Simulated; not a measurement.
# ZrS2 on MoTe2: bands of a van der Waals stack, part 4 of 4

Aim: the bands of ZrS2 on MoTe2, sorted by sheet, and how their edges line up.

DFT, PBE, plane-wave PAW, default files, scalar-relativistic (the session's first sound run).

So far, gap on the k-mesh (eV): 0.129 in steps 2, 3 and 4.

## (5) With spin–orbit coupling

This step: DFT, PBE, plane-wave PAW, default files, with spin-orbit coupling.

Spin–orbit coupling splits and shifts levels of heavy atoms, so the bands are solved again with spinors.

Input file input.yaml:

```yaml
crystal:
  lattice:
    - [3.5951159275, 0.0, 0.0]
    - [-1.7975579638, 3.1134617228, 0.0]
    - [0.0, 0.0, 23.6456139903]
  atoms:
    - { symbol: S, position: [0.6666666667, 0.3333333333, 0.7142144506] }
    - { symbol: Zr, position: [0.0, 0.0, 0.6514947779] }
    - { symbol: S, position: [0.3333333333, 0.6666666667, 0.5888790082] }
    - { symbol: Te, position: [0.3333333333, 0.6666666667, 0.4378907402] }
    - { symbol: Mo, position: [0.0, 0.0, 0.3625396361] }
    - { symbol: Te, position: [0.3333333333, 0.6666666667, 0.2871245521] }
kpoints:
  mp_grid: { grid: [12, 12, 1] }
  band_path:
    path:
      - [0.3333333333333, 0.3333333333333, 0.0]
      - [0.0, 0.0, 0.0]
      - [0.5, 0.0, 0.0]
      - [0.3333333333333, 0.3333333333333, 0.0]
    npoints: 20
scf:
  occupations: { method: fermi_dirac, width: 0.02 }
  n_extra_bands: 20
hamiltonian:
  xc: pbe
  pseudopotentials: { kind: paw_fr }
output:
  forces: true
  write_potential: true
  volumetric_format: []
  fatbands: true
efield:
  axis: 3
  dipole_correction: true
magnetization:
  noncollinear: true
  spin_orbit: true
```

Started as:

```console
$ dft run input.yaml --threads 4 --pin off --max-ram 12288MiB --backend cpu --events-out ev --progress --plain --runs-dir out
```

Numbers of over 12 decimals in the logs are rounded to 6 here.

The program printed:

```text
[...]
non-collinear run that drives no moment, with spin-orbit: no starting moment large enough to seed its density (crystal.atoms[].spin), no starting occupations that ask for one, no magnetisation constraint and no magnetic field, so the semilocal B_xc is pinned to zero
Crystal: 6 atoms, lattice volume = 264.671 Å³
Basis set: ecut = 420 eV, 5095 PW (Γ), exchange–correlation on 50×50×320 points (8 copies of the dense FFT grid, shifted against one another)
Bands: 90, of which v1, the nominal top of the filled ones, is band 70 counted from 1 (69 counted from 0)
Symmetry: 6 space group operations + 6 with time reversal
[...]
k-points: 19 of 144 (time reversal used)
Projection manifold: j_resolved (fully-relativistic pseudo-atomic orbitals)
[...]
SCF iter   1: F=—  HF=-24918.435434 eV  |F-HF|=—  |Δ(HF+E_count)|=         —  Δρ=4.07e-2  dr2=1.70e1  dr2_m=0.00e0 (ungated)  ethr=3.10e-3  |M|=0.00e0 ∫|m|=0.00e0 μB  |m|>n=0.0e0 m-floor=0.0e0 τ_xc=0.0e0  β_m=1.00  p=-0.000 e·Å  D=-1.05e-7 V/Å  ΔV_dip=0.00 eV  dr2_dipole=5.83e0  V_vac-E_F(+/−)=5.89/5.89 eV  ⟨swp⟩=7.9  Hψ=8441  notcnv=0  defer=60
[...]
spin=Noncollinear: LDOS preconditioning applied to the charge; magnetization (m_x, m_y, m_z) channels mix plain (no charge-response kernel on spin).
SCF iter   2: F=—  HF=-24917.394610 eV  |F-HF|=—  |Δ(HF+E_count)|=    1.04e0  Δρ=2.74e-2  dr2=2.38e0  dr2_m=0.00e0 (ungated)  ethr=3.10e-3  |M|=0.00e0 ∫|m|=0.00e0 μB  |m|>n=0.0e0 m-floor=0.0e0 τ_xc=0.0e0  β_m=0.47  p=0.007 e·Å  D=4.71e-3 V/Å  ΔV_dip=-0.11 eV  dr2_dipole=6.59e-3  V_vac-E_F(+/−)=4.75/4.86 eV  ⟨swp⟩=3.1  Hψ=3623  notcnv=0  defer=240
[...]
spin=Noncollinear: Resta preconditioning applied to the charge; magnetization (m_x, m_y, m_z) channels mix plain (no charge-response kernel on spin).
SCF iter   3: F=—  HF=-24916.871831 eV  |F-HF|=—  |Δ(HF+E_count)|=   5.23e-1  Δρ=9.58e-3  dr2=1.00e0  dr2_m=0.00e0 (ungated)  ethr=3.10e-3  |M|=0.00e0 ∫|m|=0.00e0 μB  |m|>n=0.0e0 m-floor=0.0e0 τ_xc=0.0e0  β_m=0.44  p=-0.138 e·Å  D=-9.46e-2 V/Å  ΔV_dip=2.24 eV  dr2_dipole=5.03e-1  V_vac-E_F(+/−)=6.28/4.05 eV  ⟨swp⟩=2.7  Hψ=2678  notcnv=0  defer=250
[...]
SCF iter  14: F=-24916.748718 eV  HF=-24916.748718 eV  |F-HF|=5.36e-9  |Δ(HF+E_count)|=   5.28e-8  Δρ=1.49e-6  dr2=1.06e-8  dr2_m=0.00e0 (ungated)  ethr=1.43e-10  |M|=0.00e0 ∫|m|=0.00e0 μB  |m|>n=0.0e0 m-floor=0.0e0 τ_xc=0.0e0  p=-0.039 e·Å  D=-2.67e-2 V/Å  ΔV_dip=0.63 eV  dr2_dipole=1.41e-10  V_vac-E_F(+/−)=5.43/4.80 eV  ⟨swp⟩=23.1  Hψ=14800  notcnv=0
SCF 1 converged in 14 iterations: F = -24916.748718 eV  dr2 = 1.06e-8
[...]
SCF converged after 14 iterations
Magnetization: |M| = 0.0000 μB,  M = (+0.0000, +0.0000, +0.0000) μB
Absolute magnetization: 0.0000 μB (∫|m|)
  site 0: m = (+0.0000, +0.0000, +0.0000) μB, |m| = 0.0000 μB  (R = 1.05 Å)
  site 1: m = (+0.0000, +0.0000, +0.0000) μB, |m| = 0.0000 μB  (R = 1.05 Å)
  site 2: m = (+0.0000, +0.0000, +0.0000) μB, |m| = 0.0000 μB  (R = 1.05 Å)
  site 3: m = (+0.0000, +0.0000, +0.0000) μB, |m| = 0.0000 μB  (R = 1.13 Å)
  site 4: m = (+0.0000, +0.0000, +0.0000) μB, |m| = 0.0000 μB  (R = 1.13 Å)
  site 5: m = (+0.0000, +0.0000, +0.0000) μB, |m| = 0.0000 μB  (R = 1.13 Å)
Free energy (F): -24916.748718 eV
[...]
Internal energy: -24916.748179 eV  (E = F + TS)
E sigma→0 (E₀):  -24916.748449 eV
Entropy (-TS):   -0.000539 eV (-0.090 meV/atom)
Fermi energy:    3.207651 eV
Dipole field:    D = -0.026638 V/Å  (p = -0.038962 e·Å, saw-weighted, corrected)
Work function:   Φ+ = 5.4295 eV   Φ− = 4.7996 eV
[...]
--- Forces (eV/Å), atoms counted from 1 ---
  atom   1  S      0.00000000     0.00000000     0.09941502
  atom   2  Zr     0.00000000     0.00000000     0.07658089
  atom   3  S     -0.00000000    -0.00000000    -0.00762651
  atom   4  Te     0.00000000    -0.00000000     0.02650720
  atom   5  Mo     0.00000000     0.00000000    -0.04027542
  atom   6  Te    -0.00000000    -0.00000000    -0.15461827
  max |Σ_I F_I| component: 1.71e-5 eV/Å
--- Band table (eV; the first three rows and the last of 19) ---
  k-point 0: bands = [... 66 lower, 2.3220, 2.3220, 2.8992, 2.8992, 3.9697, 3.9697, 3.9719, 3.9719, ... 16 higher]
  k-point 1: bands = [... 66 lower, 2.3706, 2.4133, 2.8588, 2.9067, 4.0286, 4.0301, 4.2289, 4.2294, ... 16 higher]
  k-point 2: bands = [... 66 lower, 2.3988, 2.4811, 2.7218, 2.8089, 3.9227, 3.9247, 4.7261, 4.7270, ... 16 higher]
  k-point 18: bands = [... 66 lower, 1.5522, 1.5762, 2.9772, 3.1952, 4.0425, 4.0741, 4.8364, 4.8365, ... 16 higher]
```

Elapsed: 3.7 min, on 4 threads of Arm Neoverse V1, shared host; peak memory 2.4 GiB.

This step gave:

```
free energy                      : -24916.7487 eV
energy at zero smearing          : -24916.7484 eV
smearing term TS                 : 5.39e-4 eV
Fermi energy                     : 3.208 eV
gap on the k-mesh                : 0.05634 eV
gap on the path                  : 0.0563 eV
least direct gap on the path     : 0.5057 eV
valence top on path              : 0 eV
ionisation potential, upper face : 5.442 eV
ionisation potential, lower face : 4.812 eV
```

The electronic bands at the labelled points (eV, zero at the valence-band maximum; v1 is the highest filled band, c1 the lowest empty one):

```csv
point,v4,v3,v2,v1,c1,c2,c3,c4
K,-1.64,-1.62,-0.22,0.00,0.85,0.88,1.64,1.64
halfway,-0.99,-0.69,-0.59,-0.58,1.10,1.12,1.20,1.26
Γ,-0.87,-0.87,-0.30,-0.30,0.77,0.77,0.78,0.78
halfway,-0.95,-0.92,-0.75,-0.69,0.48,0.48,1.45,1.46
M,-0.78,-0.78,-0.49,-0.49,0.06,0.06,1.20,1.20
halfway,-1.49,-1.44,-0.40,-0.22,0.82,0.82,1.17,1.19
K,-1.64,-1.62,-0.22,0.00,0.85,0.88,1.64,1.64
```

Of the projections kept (upper, lower, not projected), the largest for each band there; the rest of the weight can lie on other orbitals:

```csv
point,v4,v3,v2,v1,c1,c2,c3,c4
K,lower 0.92,lower 0.92,lower 0.99,lower 0.99,lower 0.99,lower 0.99,upper 0.96,upper 0.96
Γ,upper 0.93,upper 0.93,lower 0.92,lower 0.92,upper 0.97,upper 0.97,upper 0.97,upper 0.97
M,lower 0.89,lower 0.89,lower 0.97,lower 0.97,upper 0.93,upper 0.93,lower 0.99,lower 0.99
K,lower 0.92,lower 0.92,lower 0.99,lower 0.99,lower 0.99,lower 0.99,upper 0.96,upper 0.96
```

The two runs compared:

```csv
quantity,this run,base run,difference
"ionisation potential, upper face (eV)",5.442,5.5148,-0.0728
gap on the k-mesh (eV),0.056337,0.12912,-0.0728
```

One result that differs is the gap on the k-mesh, 0.0563 eV against 0.129 eV.

## (6) Density and potential on the grid

This step: DFT, PBE, plane-wave PAW, default files, scalar-relativistic.

The density, the localisation function and the potential are written on the grid, to look at the bonding.

input.yaml, the sections that differ from step 5:

```yaml
kpoints:
  mp_grid: { grid: [12, 12, 1] }
scf:
  occupations: { method: fermi_dirac, width: 0.02 }
  n_extra_bands: 8
hamiltonian:
  xc: pbe
  pseudopotentials: { kind: paw }
output:
  forces: true
  write_density: true
  write_potential: true
  elf: true
  volumetric_format: npy
# crystal, efield: as in step 5
# magnetization: removed
```

The program printed:

```text
[...]
Crystal: 6 atoms, lattice volume = 264.671 Å³
Basis set: ecut = 420 eV, 5095 PW (Γ), exchange–correlation on 50×50×320 points (8 copies of the dense FFT grid, shifted against one another)
Bands: 43, of which v1, the nominal top of the filled ones, is band 35 counted from 1 (34 counted from 0)
Symmetry: 6 space group operations
[...]
k-points: 19 of 144 (time reversal used)
[...]
SCF iter   1: F=—  HF=-24909.311774 eV  |F-HF|=—  |Δ(HF+E_count)|=         —  Δρ=2.87e-3  dr2=1.56e-1  ethr=1.77e-3  p=-0.087 e·Å  D=-5.96e-2 V/Å  ΔV_dip=1.41 eV  dr2_dipole=8.40e-2  V_vac-E_F(+/−)=5.79/4.38 eV  ⟨swp⟩=10.7  Hψ=3823  notcnv=0
[...]
SCF iter  11: F=-24909.288703 eV  HF=-24909.288703 eV  |F-HF|=8.10e-9  |Δ(HF+E_count)|=   5.44e-8  Δρ=9.95e-7  dr2=1.01e-8  ethr=1.43e-10  p=-0.035 e·Å  D=-2.40e-2 V/Å  ΔV_dip=0.57 eV  dr2_dipole=6.36e-9  V_vac-E_F(+/−)=5.46/4.89 eV  ⟨swp⟩=17.9  Hψ=5983  notcnv=0
SCF 1 converged in 11 iterations: F = -24909.288703 eV  dr2 = 1.01e-8
[...]
SCF converged after 11 iterations
Free energy (F): -24909.288703 eV
[...]
Internal energy: -24909.288454 eV  (E = F + TS)
E sigma→0 (E₀):  -24909.288579 eV
Entropy (-TS):   -0.000250 eV (-0.042 meV/atom)
Fermi energy:    3.153672 eV
Dipole field:    D = -0.024095 V/Å  (p = -0.035244 e·Å, saw-weighted, corrected)
Work function:   Φ+ = 5.4568 eV   Φ− = 4.8870 eV
[...]
--- Forces (eV/Å), atoms counted from 1 ---
  atom   1  S      0.00000000     0.00000000     0.10084217
  atom   2  Zr     0.00000000     0.00000000     0.06666762
  atom   3  S      0.00000000    -0.00000000     0.00052389
  atom   4  Te    -0.00000000    -0.00000000     0.00867576
  atom   5  Mo     0.00000000     0.00000000    -0.03358999
  atom   6  Te    -0.00000000    -0.00000000    -0.14309738
  max |Σ_I F_I| component: 2.21e-5 eV/Å
--- Band table (eV; the first three rows and the last of 19) ---
  k-point 0: bands = [... 31 lower, 2.1601, 2.2521, 2.2521, 2.8851, 3.9421, 3.9421, 4.7621, 6.0528, ... 4 higher]
  k-point 1: bands = [... 31 lower, 2.0237, 2.0530, 2.3913, 2.8663, 4.0013, 4.2007, 4.8685, 5.6952, ... 4 higher]
  k-point 2: bands = [... 31 lower, 1.6725, 1.7428, 2.4573, 2.7470, 3.8963, 4.6992, 5.0017, 5.1725, ... 4 higher]
  k-point 18: bands = [... 31 lower, 0.4527, 0.5538, 1.5821, 3.0948, 4.0742, 4.8086, 5.0630, 5.3152, ... 4 higher]
```

Elapsed: 8.4 s, on 4 threads; peak memory 0.69 GiB; 32 s of CPU time.

This step gave:

| Item | Value |
| --- | --- |
| free energy | -24909.2887 eV |
| energy at zero smearing | -24909.2886 eV |
| Fermi energy | 3.154 eV |
| gap on the k-mesh | 0.1291 eV |
| ionisation potential, upper face | 5.515 eV |
| ionisation potential, lower face | 4.947 eV |

ELF in the ca plane at fractional y = 0.667, with atoms of S and Te within 0.2 Å of it. It is the smooth field of the valence electrons, not physical close to the nuclei.

Ten even steps from '0' (0.00) to '9' (0.89), each cell a mean:
```
00000000000000012344421221244432100012331111
00000000000000001123211221123211000001110122
00000000000001235555542112455554200135663111
00000000000024788655564224655567610489998521
00000000000247997421355225531257821699778852
00000000001358996200144224410026832797017863
00000000001258997300244224420037831798348862
00000000000136897643465225643467721599999731
00000000000012467665653223565667510268886211
```
Columns run along c (16.0 Å, from fractional 0.00 to 0.68 of the cell), rows up along a (3.6 Å). Atoms in or near the plane, at fractional coordinates: S at (0.59, 0.33), Te at (0.44, 0.33), Te at (0.29, 0.33).

Valence density in the ca plane at fractional y = 0.667, with atoms of S and Te within 0.2 Å of it. It is the smooth field of the valence electrons, not physical close to the nuclei.

Ten steps, logarithmic in the rise over the least value, from '0' (0 e/Å³) to '9' (14 e/Å³), each cell a mean:
```
00000000000000000111122222211110000000111222
00000000000000000111112222111110000000111223
00000000000000001122222222222211000001122222
00000000000000012344322222234432100123333211
00000000000000013578632112368753100134444321
00000000000000124799842112489974211234234321
00000000000000123799742112479973211234344321
00000000000000012456432112346542100123443211
00000000000000001223222222223221000012222221
```
Columns run along c (16.0 Å, from fractional 0.00 to 0.68 of the cell), rows up along a (3.6 Å). Atoms in or near the plane, at fractional coordinates: S at (0.59, 0.33), Te at (0.44, 0.33), Te at (0.29, 0.33).

Electrostatic potential energy in the ca plane at fractional y = 0.667, with atoms of S and Te within 0.2 Å of it. With pseudopotentials it is smooth inside the atoms' cores, unlike the true potential.

Ten even steps from '0' (-21 eV) to '9' (14 eV), each cell a mean:
```
88887777776544567777778887776543456667788888
88888777776544567777788888776543455567788888
88887766666655666666778887776654556677888888
88877631135666652114678876434566667777888888
88876338733677524872477773000366777788888888
88876279972577428995367761000167777788888888
88876269952677527993367761000267777788888888
88877413314676632322577775102566677778888888
88887654456666664346778877666655566777888888
```
Columns run along c (16.0 Å, from fractional 0.18 to 0.85 of the cell; values clipped at the 3rd and 97th percentile), rows up along a (3.6 Å). Atoms in or near the plane, at fractional coordinates: S at (0.59, 0.33), Te at (0.44, 0.33), Te at (0.29, 0.33).

## (7) Other settings

This step: DFT, PBE, plane-wave PAW, default files, scalar-relativistic; changed: scf.occupations.method = "tetrahedron".

Some settings are changed to see whether the read-outs move.

input.yaml, as its differences from that of step 6:

```diff
@@ -15,4 +15,4 @@
 scf:
-  occupations: { method: fermi_dirac, width: 0.02 }
-  n_extra_bands: 8
+  occupations: { method: tetrahedron }
+  n_extra_bands: 10
 hamiltonian:
@@ -22,6 +22,9 @@
   forces: true
-  write_density: true
   write_potential: true
-  elf: true
-  volumetric_format: npy
+  volumetric_format: []
+  dos:
+    projected: true
+    de: 0.05
+    e_range: [-30, 12]
+    method: { smearing: { sigma: 0.12, scheme: gaussian } }
 efield:
```

The program printed:

```text
Warning: output.forces, output.stress, relax.cell or npt_langevin: where a Kohn–Sham band that disperses or a degenerate level is filled in part under the method tetrahedron, the forces or the stress that this run publishes need not agree with its energy (scf.occupations.method in the input reference, under Limitations); prefer a smearing scheme for the forces or the stress
[...]
Crystal: 6 atoms, lattice volume = 264.671 Å³
Basis set: ecut = 420 eV, 5095 PW (Γ), exchange–correlation on 50×50×320 points (8 copies of the dense FFT grid, shifted against one another)
Bands: 45, of which v1, the nominal top of the filled ones, is band 35 counted from 1 (34 counted from 0)
Symmetry: 6 space group operations
[...]
k-points: 19 of 144 (time reversal used)
[...]
SCF iter   1: F=—  HF=-24909.311965 eV  |F-HF|=—  |Δ(HF+E_count)|=         —  Δρ=2.87e-3  dr2=1.56e-1  ethr=1.77e-3  p=-0.087 e·Å  D=-5.96e-2 V/Å  ΔV_dip=1.41 eV  dr2_dipole=8.39e-2  V_vac-E_F(+/−)=6.26/4.85 eV  ⟨swp⟩=8.5  Hψ=3896  notcnv=0  defer=5
[...]
SCF iter  10: F=-24909.288635 eV  HF=-24909.288635 eV  |F-HF|=5.05e-8  |Δ(HF+E_count)|=   3.22e-7  Δρ=4.19e-6  dr2=5.02e-8  ethr=1.43e-10  p=-0.034 e·Å  D=-2.33e-2 V/Å  ΔV_dip=0.55 eV  dr2_dipole=9.45e-9  V_vac-E_F(+/−)=5.50/4.95 eV  ⟨swp⟩=15.8  Hψ=6484  notcnv=0
SCF 1 converged in 10 iterations: F = -24909.288635 eV  dr2 = 5.02e-8
[...]
SCF converged after 10 iterations
Stability not checked: this state was not tested for a lower state beside it, because cold or Methfessel-Paxton smearing, or corrected tetrahedra, fill the levels in a way that the test cannot read (fill_not_monotonic; see scf.lower_state_search)
Free energy (F): -24909.288635 eV
[...]
Internal energy: -24909.288635 eV  (E = F + TS)
E sigma→0 (E₀):  -24909.288635 eV
Fermi energy:    3.103007 eV
Dipole field:    D = -0.023409 V/Å  (p = -0.034239 e·Å, saw-weighted, corrected)
Work function:   Φ+ = 5.4991 eV   Φ− = 4.9456 eV
[...]
--- Forces (eV/Å), atoms counted from 1 ---
  atom   1  S      0.00000000     0.00000000     0.10113177
  atom   2  Zr     0.00000000     0.00000000     0.06375285
  atom   3  S     -0.00000000    -0.00000000     0.00236069
  atom   4  Te    -0.00000000    -0.00000000     0.00685426
  atom   5  Mo     0.00000000     0.00000000    -0.03123675
  atom   6  Te    -0.00000000    -0.00000000    -0.14277185
  max |Σ_I F_I| component: 9.10e-5 eV/Å
--- Band table (eV; the first three rows and the last of 19) ---
  k-point 0: bands = [... 31 lower, 2.1675, 2.2443, 2.2443, 2.8914, 3.9335, 3.9335, 4.7542, 6.0603, ... 6 higher]
  k-point 1: bands = [... 31 lower, 2.0206, 2.0557, 2.3981, 2.8725, 3.9927, 4.1921, 4.8607, 5.7028, ... 6 higher]
  k-point 2: bands = [... 31 lower, 1.6755, 1.7502, 2.4637, 2.7528, 3.8879, 4.6906, 5.0019, 5.1774, ... 6 higher]
  k-point 18: bands = [... 31 lower, 0.4549, 0.5470, 1.5883, 3.1030, 4.0822, 4.8000, 5.0691, 5.3107, ... 6 higher]
```

Run time: 7 s. Hardware: 4 threads; peak memory 0.68 GiB; 27 s of CPU time.

This step gave:

* free energy: -24909.2886 eV
* Fermi energy: 3.103 eV
* gap on the k-mesh: 0.1131 eV
* ionisation potential, upper face: 5.498 eV
* upper vacuum level less the lowest empty level (Kohn–Sham affinity): 5.385 eV

Side by side:

```csv
quantity,this run,base run,difference
"ionisation potential, upper face (eV)",5.4979,5.5148,-0.0169
upper vacuum level less the lowest empty level (Kohn–Sham affinity) (eV),5.3848,5.3857,-9.0e-4
gap on the k-mesh (eV),0.11313,0.12912,-0.0160
```

The ionisation potential, upper vacuum level less the lowest empty level (Kohn–Sham affinity) and gap on the k-mesh move by 0.02 eV at most against the base run, so this change doesn't matter for them.

## (8) Outcome

```
least gap of the main run, on its meshes and path            : 0.13 eV
ionisation potential, upper and lower face                   : 5.51 and 4.95 eV
strongest listed peak within 13 eV of the zero, at 1486.7 eV : 12.3 eV binding, mostly S 3s
strongest listed peak within 13 eV of the zero, at 21.2 eV   : 3.2 eV binding, led by Zr 4d
Zr 4d centre of the filled part                              : -4.72 eV (2.8 states an atom)
```

ZrS2 on MoTe2 has a gap of 0.13 eV without spin–orbit coupling and 0.06 eV with it. At 21.2 eV the valence spectrum has its highest listed peaks within 10.8 eV at 0.5 eV (Mo 4d), 1.4 eV (mixed, Mo 4d leading), 2.1 eV (mixed, S 3p leading), 3.2 eV (mixed, Zr 4d leading) and 4.1 eV (mixed, S 3p leading). At 1486.7 eV the valence spectrum has its highest listed peaks within 13 eV at 1.3 eV (mixed, Te 5p leading), 2.2 eV (mixed, Te 5p leading), 3.2 eV (mixed, Te 5p leading), 4.2 eV (mixed, Te 5p leading) and 12.3 eV (S 3s), and the deeper Zr 4p line at 27.7 eV is higher still (without the spin–orbit splitting that a measurement shows). The shell named is the one with most of the intensity, cross sections included, not always the one with most states there. In the main run, from 1486.7 eV towards hard X-rays the Te 5s share grows by 17 points, as its cross section falls more slowly with photon energy than those of the shells it gains on. With unfolded onto the lower sheet's zone, the ionisation potential stays within 0.02 eV. With spin-orbit coupling on, the ionisation potential moves from 5.51 to 5.44 eV. Semilocal Kohn–Sham gaps are too small. Each sheet is strained by 0.96 % to share the cell, which shifts its band edges from those of the free sheet.

[Logs are printed without paths, hosts, clocks, repeated set-up lines and the standing remarks that a program may print on its own settings, such as how far it seeks lower states.]

[Hosts, paths, dates, database ids (printed as entryN), source tags and the programs' standing remarks are cut or masked in the printed files.]

[Maps of the electrostatic potential energy from the program leave out the sawtooth potential of an applied field or a dipole correction, so their vacuum need not be flat; work functions include it.]
